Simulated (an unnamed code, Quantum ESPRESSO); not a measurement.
# 1T-GeBr2, 1 layer in a field-effect set-up, part 3 of 7

Aim: where the induced charge goes and how the bands change when 1T-GeBr2, 1 layer is doped by a gate.

Quantum ESPRESSO 7.5; plane-wave DFT, PBE, GBRV ultrasoft pseudopotentials; geometry by the unnamed code with PAW datasets.

So far. Step 3 (SCF with pw.x: neutral sheet, no gate): The run needed 13 iterations to bring the estimated error under 1e-07 Ry.

## Step 6: Bands along a path: neutral sheet, no gate

The density is frozen and the levels are solved along a path.

Input file g0.bands.in:

```
&control
  prefix = 'g0.bands'
  outdir = './out'
  pseudo_dir = './pseudo'
  calculation = 'bands'
  tefield = .true.
  dipfield = .true.
/
&system
  ibrav = 0
  nat = 3
  ntyp = 2
  ecutwfc = 40
  ecutrho = 200
  occupations = 'smearing'
  smearing = 'fd'
  degauss = 0.004
  edir = 3
  emaxpos = 0.221842
  eopreg = 0.01
  eamp = 0.0
  nbnd = 20
/
&electrons
  conv_thr = 1e-07
  mixing_beta = 0.4
  electron_maxstep = 120
  mixing_mode = 'local-TF'
/
ATOMIC_SPECIES
  Br  79.9040  br_pbe_v1.4.uspp.F.UPF
  Ge  72.6300  ge_pbe_v1.4.uspp.F.UPF
CELL_PARAMETERS angstrom
  4.07240298143836 0.00000000000000 -0.00000000000000
  -2.03620149071918 3.52680443637311 -0.00000000000000
  -0.00000000000000 -0.00000000000000 24.80309096350000
ATOMIC_POSITIONS crystal
  Br  0.666666666667 0.333333333333 0.435274237481
  Ge  -0.000000000000 -0.000000000000 0.500000243248
  Br  0.333333333333 0.666666666667 0.564725519271
K_POINTS crystal_b
4
  0.0000000000 0.0000000000 0.0000000000 14
  0.5000000000 0.0000000000 0.0000000000 14
  0.3333333333 0.3333333333 0.0000000000 14
  0.0000000000 0.0000000000 0.0000000000 1
```

Launch:

```
$ cp -r out/g0.save out/g0.bands.save
$ cp out/g0.xml out/g0.bands.xml
$ OMP_NUM_THREADS=1 mpirun -n 4 pw.x -nk 4 -in g0.bands.in > g0.bands.out
```

Log:

```text
[banner, memory and clock lines left out]
Program PWSCF v.7.5 starts

          URL

     Presently no symmetry can be used with electric field

     Atomic positions and unit cell read from directory:
     ./out/g0.bands.save/

     G-vector sticks info

     bravais-lattice index     =            0
     lattice parameter (alat)  =       7.6957  a.u.
     unit-cell volume          =    2404.0004 (a.u.)^3
     number of atoms/cell      =            3
     number of atomic types    =            2
     number of electrons       =        28.00
     number of Kohn-Sham states=           20
     kinetic-energy cutoff     =      40.0000  Ry
     charge density cutoff     =     200.0000  Ry
     Exchange-correlation=  SLA  PW   PBX  PBC
                           (   1   4   3   4   0   0   0)

     celldm(1)=   7.695726  celldm(2)=   0.000000  celldm(3)=   0.000000
     celldm(4)=   0.000000  celldm(5)=   0.000000  celldm(6)=   0.000000

     crystal axes: (cart. coord. in units of alat)
               a(1) = (   1.000000   0.000000  -0.000000 )
               a(2) = (  -0.500000   0.866025  -0.000000 )
               a(3) = (  -0.000000  -0.000000   6.090530 )

     reciprocal axes: (cart. coord. in units 2 pi/alat)
               b(1) = (  1.000000  0.577350  0.000000 )
               b(2) = (  0.000000  1.154701  0.000000 )
               b(3) = (  0.000000  0.000000  0.164189 )

     PseudoPot. # 1 for Br read from file:
     ./pseudo/br_pbe_v1.4.uspp.F.UPF
     Pseudo is Ultrasoft + core correction, Zval =  7.0
     Generated by new atomic code, or converted to UPF format
     Using radial grid of  879 points,  6 beta functions with:
                l(1) =   0
                l(2) =   0
                l(3) =   1
                l(4) =   1
                l(5) =   2
                l(6) =   2
     Q(r) pseudized with  8 coefficients,  rinner =    1.100   1.100   1.100
                                                       1.100   1.100

     PseudoPot. # 2 for Ge read from file:
     ./pseudo/ge_pbe_v1.4.uspp.F.UPF
     Pseudo is Ultrasoft + core correction, Zval = 14.0
     Generated by new atomic code, or converted to UPF format
     Using radial grid of  873 points,  6 beta functions with:
                l(1) =   0
                l(2) =   0
                l(3) =   1
                l(4) =   1
                l(5) =   2
                l(6) =   2
     Q(r) pseudized with  8 coefficients,  rinner =    1.400   1.400   1.400
                                                       1.400   1.400

     atomic species   valence    mass     pseudopotential
     Br                7.00    79.90400     Br( 1.00)
     Ge               14.00    72.63000     Ge( 1.00)

     No symmetry found

   Cartesian axes

     site n.     atom                  positions (alat units)
         1        Br     tau(   1) = (   0.5000000   0.2886751   2.6510506  )
         2        Ge     tau(   2) = (   0.0000000  -0.0000000   3.0452663  )
         3        Br     tau(   3) = (  -0.0000000   0.5773503   3.4394775  )

     number of k points=    43  Fermi-Dirac smearing, width (Ry)=  0.0040
                       cart. coord. in units 2pi/alat
        k(    1) = (   0.0000000   0.0000000   0.0000000), wk =   0.0465116
        k(    2) = (   0.0357143   0.0206197   0.0000000), wk =   0.0465116
        k(    3) = (   0.0714286   0.0412393   0.0000000), wk =   0.0465116
        k(    4) = (   0.1071429   0.0618590   0.0000000), wk =   0.0465116
        k(    5) = (   0.1428571   0.0824786   0.0000000), wk =   0.0465116
        k(    6) = (   0.1785714   0.1030983   0.0000000), wk =   0.0465116
        k(    7) = (   0.2142857   0.1237179   0.0000000), wk =   0.0465116
        k(    8) = (   0.2500000   0.1443376   0.0000000), wk =   0.0465116
        k(    9) = (   0.2857143   0.1649572   0.0000000), wk =   0.0465116
        k(   10) = (   0.3214286   0.1855769   0.0000000), wk =   0.0465116
        k(   11) = (   0.3571429   0.2061965   0.0000000), wk =   0.0465116
        k(   12) = (   0.3928571   0.2268162   0.0000000), wk =   0.0465116
        k(   13) = (   0.4285714   0.2474358   0.0000000), wk =   0.0465116
        k(   14) = (   0.4642857   0.2680555   0.0000000), wk =   0.0465116
        k(   15) = (   0.5000000   0.2886751   0.0000000), wk =   0.0465116
        k(   16) = (   0.4880952   0.3092948   0.0000000), wk =   0.0465116
        k(   17) = (   0.4761905   0.3299144   0.0000000), wk =   0.0465116
        k(   18) = (   0.4642857   0.3505341   0.0000000), wk =   0.0465116
        k(   19) = (   0.4523810   0.3711537   0.0000000), wk =   0.0465116
        k(   20) = (   0.4404762   0.3917734   0.0000000), wk =   0.0465116
        k(   21) = (   0.4285714   0.4123930   0.0000000), wk =   0.0465116
        k(   22) = (   0.4166667   0.4330127   0.0000000), wk =   0.0465116
        k(   23) = (   0.4047619   0.4536324   0.0000000), wk =   0.0465116
        k(   24) = (   0.3928571   0.4742520   0.0000000), wk =   0.0465116
        k(   25) = (   0.3809524   0.4948717   0.0000000), wk =   0.0465116
        k(   26) = (   0.3690476   0.5154913   0.0000000), wk =   0.0465116
        k(   27) = (   0.3571429   0.5361110   0.0000000), wk =   0.0465116
        k(   28) = (   0.3452381   0.5567306   0.0000000), wk =   0.0465116
        k(   29) = (   0.3333333   0.5773503   0.0000000), wk =   0.0465116
        k(   30) = (   0.3095238   0.5361110   0.0000000), wk =   0.0465116
        k(   31) = (   0.2857143   0.4948717   0.0000000), wk =   0.0465116
        k(   32) = (   0.2619048   0.4536324   0.0000000), wk =   0.0465116
        k(   33) = (   0.2380952   0.4123930   0.0000000), wk =   0.0465116
        k(   34) = (   0.2142857   0.3711537   0.0000000), wk =   0.0465116
        k(   35) = (   0.1904762   0.3299144   0.0000000), wk =   0.0465116
        k(   36) = (   0.1666667   0.2886751   0.0000000), wk =   0.0465116
        k(   37) = (   0.1428571   0.2474358   0.0000000), wk =   0.0465116
        k(   38) = (   0.1190476   0.2061965   0.0000000), wk =   0.0465116
        k(   39) = (   0.0952381   0.1649572   0.0000000), wk =   0.0465116
        k(   40) = (   0.0714286   0.1237179   0.0000000), wk =   0.0465116
        k(   41) = (   0.0476190   0.0824786   0.0000000), wk =   0.0465116
        k(   42) = (   0.0238095   0.0412393   0.0000000), wk =   0.0465116
        k(   43) = (   0.0000000   0.0000000   0.0000000), wk =   0.0465116

     Dense  grid:   114805 G-vectors     FFT dimensions: (  36,  36, 216)

     Smooth grid:    82233 G-vectors     FFT dimensions: (  32,  32, 192)

     The potential is recalculated from file :
     ./out/g0.bands.save/charge-density

[...]
-28.1212 -28.1169 -28.1166 -28.1142 -28.1120 -17.9668 -17.7629 -11.1905
    -7.6963  -6.4861  -6.4447  -5.5209  -5.3824  -4.6498  -0.8345   0.1318
     0.4210   2.5073   3.5059   3.8243

          k = 0.4286 0.2474 0.0000 ( 10284 PWs)   bands (ev):

   -28.1214 -28.1169 -28.1166 -28.1140 -28.1118 -17.9234 -17.7613 -11.2376
    -7.7830  -6.4966  -6.4875  -5.5256  -5.3986  -4.7240  -0.8117   0.1597
     0.4508   2.4340   3.8290   4.1062

          k = 0.4643 0.2681 0.0000 ( 10282 PWs)   bands (ev):

   -28.1216 -28.1169 -28.1166 -28.1140 -28.1116 -17.8928 -17.7636 -11.2678
    -7.8355  -6.5135  -6.4989  -5.5311  -5.4087  -4.7705  -0.7992   0.1759
     0.4663   2.3876   4.1719   4.3694

          k = 0.5000 0.2887 0.0000 ( 10282 PWs)   bands (ev):

   -28.1216 -28.1169 -28.1166 -28.1139 -28.1116 -17.8813 -17.7654 -11.2781
    -7.8531  -6.5222  -6.4990  -5.5334  -5.4122  -4.7863  -0.7953   0.1812
     0.4711   2.3718   4.4448   4.5110

          k = 0.4881 0.3093 0.0000 ( 10274 PWs)   bands (ev):

   -28.1216 -28.1169 -28.1166 -28.1139 -28.1116 -17.8806 -17.7652 -11.2782
    -7.8500  -6.5386  -6.5014  -5.5321  -5.4197  -4.7725  -0.7808   0.1762
     0.4711   2.3836   4.4472   4.5143

          k = 0.4762 0.3299 0.0000 ( 10266 PWs)   bands (ev):

   -28.1216 -28.1170 -28.1165 -28.1139 -28.1116 -17.8782 -17.7644 -11.2783
    -7.8408  -6.5852  -6.5088  -5.5288  -5.4411  -4.7333  -0.7384   0.1617
     0.4714   2.4192   4.4545   4.5233

          k = 0.4643 0.3505 0.0000 ( 10242 PWs)   bands (ev):

   -28.1215 -28.1170 -28.1165 -28.1139 -28.1117 -17.8744 -17.7632 -11.2785
    -7.8256  -6.6555  -6.5221  -5.5244  -5.4736  -4.6746  -0.6709   0.1397
     0.4718   2.4785   4.4664   4.5355

          k = 0.4524 0.3712 0.0000 ( 10266 PWs)   bands (ev):

   -28.1214 -28.1172 -28.1164 -28.1139 -28.1118 -17.8691 -17.7617 -11.2790
    -7.8044  -6.7415  -6.5425  -5.5202  -5.5130  -4.6039  -0.5830   0.1127
     0.4724   2.5615   4.4826   4.5482

          k = 0.4405 0.3918 0.0000 ( 10270 PWs)   bands (ev):

   -28.1212 -28.1173 -28.1163 -28.1140 -28.1119 -17.8626 -17.7600 -11.2797
    -7.7775  -6.8360  -6.5715  -5.5544  -5.5167  -4.5286  -0.4806   0.0839
     0.4736   2.6680   4.5027   4.5593

          k = 0.4286 0.4124 0.0000 ( 10262 PWs)   bands (ev):

   -28.1210 -28.1175 -28.1161 -28.1140 -28.1120 -17.8548 -17.7583 -11.2809
    -7.7450  -6.9328  -6.6102  -5.5929  -5.5146  -4.4549  -0.3703   0.0563
     0.4758   2.7977   4.5258   4.5669

          k = 0.4167 0.4330 0.0000 ( 10280 PWs)   bands (ev):

   -28.1208 -28.1177 -28.1160 -28.1140 -28.1122 -17.8461 -17.7569 -11.2826
    -7.7074  -7.0272  -6.6590  -5.6245  -5.5142  -4.3876  -0.2597   0.0328
     0.4796   2.9500   4.5509   4.5689

          k = 0.4048 0.4536 0.0000 ( 10270 PWs)   bands (ev):

   -28.1206 -28.1179 -28.1158 -28.1140 -28.1124 -17.8366 -17.7559 -11.2848
    -7.6652  -7.1156  -6.7169  -5.6466  -5.5160  -4.3299  -0.1565   0.0154
     0.4863   3.1234   4.5632   4.5754

          k = 0.3929 0.4743 0.0000 ( 10260 PWs)   bands (ev):

   -28.1204 -28.1181 -28.1156 -28.1140 -28.1125 -17.8265 -17.7556 -11.2874
    -7.6190  -7.1951  -6.7817  -5.6584  -5.5205  -4.2834  -0.0682   0.0054
     0.4972   3.3153   4.5485   4.5949

          k = 0.3810 0.4949 0.0000 ( 10264 PWs)   bands (ev):

   -28.1202 -28.1183 -28.1154 -28.1139 -28.1127 -17.8160 -17.7564 -11.2904
    -7.5701  -7.2640  -6.8496  -5.6602  -5.5281  -4.2485  -0.0010   0.0031
     0.5129   3.5211   4.5247   4.6037

          k = 0.3690 0.5155 0.0000 ( 10254 PWs)   bands (ev):

   -28.1199 -28.1186 -28.1153 -28.1139 -28.1129 -17.8055 -17.7586 -11.2934
    -7.5204  -7.3208  -6.9159  -5.6534  -5.5393  -4.2246   0.0081   0.0424
     0.5322   3.7312   4.4955   4.6001

          k = 0.3571 0.5361 0.0000 ( 10276 PWs)   bands (ev):

   -28.1197 -28.1188 -28.1152 -28.1138 -28.1131 -17.7951 -17.7623 -11.2962
    -7.4733  -7.3648  -6.9744  -5.6394  -5.5543  -4.2100   0.0192   0.0630
     0.5511   3.9260   4.4714   4.5875

          k = 0.3452 0.5567 0.0000 ( 10282 PWs)   bands (ev):

   -28.1195 -28.1190 -28.1151 -28.1136 -28.1133 -17.7851 -17.7679 -11.2983
    -7.4349  -7.3955  -7.0167  -5.6199  -5.5735  -4.2028   0.0346   0.0648
     0.5650   4.0647   4.4769   4.5649

          k = 0.3333 0.5774 0.0000 ( 10266 PWs)   bands (ev):

   -28.1193 -28.1193 -28.1151 -28.1135 -28.1135 -17.7758 -17.7756 -11.2991
    -7.4132  -7.4131  -7.0327  -5.5966  -5.5965  -4.2008   0.0523   0.0524
     0.5701   4.1079   4.5242   4.5244

          k = 0.3095 0.5361 0.0000 ( 10286 PWs)   bands (ev):

   -28.1197 -28.1188 -28.1152 -28.1138 -28.1131 -17.7985 -17.7600 -11.2947
    -7.4272  -7.4110  -6.9722  -5.6521  -5.5435  -4.2050  -0.0007   0.0860
     0.5493   4.0300   4.3549   4.5438

          k = 0.2857 0.4949 0.0000 ( 10264 PWs)   bands (ev):

   -28.1200 -28.1185 -28.1153 -28.1141 -28.1127 -17.8319 -17.7495 -11.2785
    -7.4645  -7.3654  -6.8356  -5.7125  -5.4899  -4.2103  -0.0753   0.1031
     0.4937   3.9036   4.0894   4.4034

          k = 0.2619 0.4536 0.0000 ( 10282 PWs)   bands (ev):

   -28.1202 -28.1181 -28.1155 -28.1144 -28.1125 -17.8760 -17.7455 -11.2475
    -7.4745  -7.2869  -6.6698  -5.7647  -5.4434  -4.2107  -0.1603   0.0894
     0.4189   3.7686   3.8034   4.2258

          k = 0.2381 0.4124 0.0000 ( 10280 PWs)   bands (ev):

   -28.1202 -28.1178 -28.1157 -28.1146 -28.1124 -17.9299 -17.7486 -11.2005
    -7.4393  -7.1878  -6.4935  -5.7933  -5.4093  -4.2045  -0.2517   0.0365
     0.3399   3.5344   3.6100   3.9898

          k = 0.2143 0.3712 0.0000 ( 10282 PWs)   bands (ev):

   -28.1201 -28.1176 -28.1158 -28.1148 -28.1125 -17.9918 -17.7588 -11.1393
    -7.3529  -7.0785  -6.3163  -5.7864  -5.3907  -4.1920  -0.3513  -0.0569
     0.2660   3.2836   3.4088   3.7293

          k = 0.1905 0.3299 0.0000 ( 10250 PWs)   bands (ev):

   -28.1199 -28.1174 -28.1160 -28.1149 -28.1127 -18.0590 -17.7751 -11.0678
    -7.2147  -6.9635  -6.1455  -5.7406  -5.3876  -4.1745  -0.4627  -0.1838
     0.1962   3.0359   3.1752   3.5522

          k = 0.1667 0.2887 0.0000 ( 10252 PWs)   bands (ev):

   -28.1195 -28.1173 -28.1162 -28.1150 -28.1131 -18.1283 -17.7962 -10.9921
    -7.0276  -6.8389  -5.9875  -5.6642  -5.3975  -4.1549  -0.5890  -0.3300
     0.1177   2.7924   2.9320   3.3942

          k = 0.1429 0.2474 0.0000 ( 10244 PWs)   bands (ev):

   -28.1191 -28.1172 -28.1164 -28.1150 -28.1135 -18.1964 -17.8203 -10.9183
    -6.7973  -6.6948  -5.8484  -5.5738  -5.4153  -4.1402  -0.7331  -0.4756
     0.0134   2.5727   2.6973   3.1480

          k = 0.1190 0.2062 0.0000 ( 10241 PWs)   bands (ev):

   -28.1186 -28.1172 -28.1166 -28.1150 -28.1139 -18.2601 -17.8453 -10.8521
    -6.5331  -6.5217  -5.7356  -5.4866  -5.4326  -4.1442  -0.9011  -0.5969
    -0.1236   2.3924   2.4815   2.9294

          k = 0.0952 0.1650 0.0000 ( 10273 PWs)   bands (ev):

   -28.1182 -28.1173 -28.1168 -28.1149 -28.1142 -18.3163 -17.8692 -10.7972
    -6.3154  -6.2490  -5.6594  -5.4367  -5.4146  -4.1859  -1.1011  -0.6718
    -0.2766   2.2544   2.2897   2.7406

          k = 0.0714 0.1237 0.0000 ( 10299 PWs)   bands (ev):

   -28.1178 -28.1173 -28.1170 -28.1149 -28.1145 -18.3627 -17.8900 -10.7552
    -6.0797  -5.9662  -5.6268  -5.4171  -5.3628  -4.2807  -1.3308  -0.6896
    -0.4149   2.1249   2.1530   2.5849

          k = 0.0476 0.0825 0.0000 ( 10327 PWs)   bands (ev):

   -28.1175 -28.1174 -28.1171 -28.1148 -28.1146 -18.3973 -17.9062 -10.7263
    -5.8292  -5.7164  -5.6227  -5.3844  -5.3323  -4.4261  -1.5610  -0.6607
    -0.5170   1.9915   2.0824   2.4672

          k = 0.0238 0.0412 0.0000 ( 10315 PWs)   bands (ev):

   -28.1175 -28.1173 -28.1172 -28.1148 -28.1147 -18.4186 -17.9163 -10.7096
    -5.6295  -5.5981  -5.5390  -5.3551  -5.3261  -4.5856  -1.7372  -0.6173
    -0.5773   1.9003   2.0403   2.3933

          k = 0.0000 0.0000 0.0000 ( 10313 PWs)   bands (ev):

   -28.1175 -28.1173 -28.1173 -28.1148 -28.1148 -18.4258 -17.9198 -10.7042
    -5.6315  -5.4780  -5.4780  -5.3412  -5.3412  -4.6656  -1.8041  -0.5971
    -0.5971   1.8671   2.0262   2.3681

     XML data file, pseudopotentials, collected wavefunctions

[key lines of the parts left out:]
Dipole field          0.0000 Ry au,
```

Numbers from this step:

| Item | Value |
| --- | --- |
| valence top, on the run's zero | -4.140 eV |
| gap by band count | 2.336 eV |

Band numbers count within the set of bands kept for display. Electronic bands along the path, in eV, zero at the highest filled level of the SCF mesh; v1 is the highest filled band, c1 the lowest empty one:

```tsv
point	v4	v3	v2	v1	c1	c2	c3	c4
Γ	-1.32	-1.19	-1.19	-0.51	2.35	3.56	3.56	6.02
halfway	-1.97	-1.39	-1.13	-0.10	3.12	4.04	4.14	6.66
M	-2.34	-1.38	-1.26	-0.63	3.36	4.34	4.63	6.53
halfway	-2.50	-1.47	-1.36	-0.23	3.90	4.19	4.63	7.10
K	-2.88	-1.44	-1.44	-0.05	4.21	4.21	4.73	8.26
halfway	-1.83	-1.51	-1.24	0.00	3.57	3.82	4.27	6.95
Γ	-1.32	-1.19	-1.19	-0.51	2.35	3.56	3.56	6.02
```

Along this path the valence top lies between K and Γ and the conduction bottom at Γ.

(Continued in part 4 of 7.)

[Logs are printed without paths, hosts, clocks, repeated set-up lines and the standing remarks that a program may print on its own settings, such as how far it seeks lower states.]

[Hosts, paths, dates, database ids (printed as entryN), source tags and the programs' standing remarks are cut or masked in the printed files.]

[Maps of the electrostatic potential energy from the unnamed code leave out the sawtooth potential of an applied field or a dipole correction, so their vacuum need not be flat; planar profiles and work functions include it.]
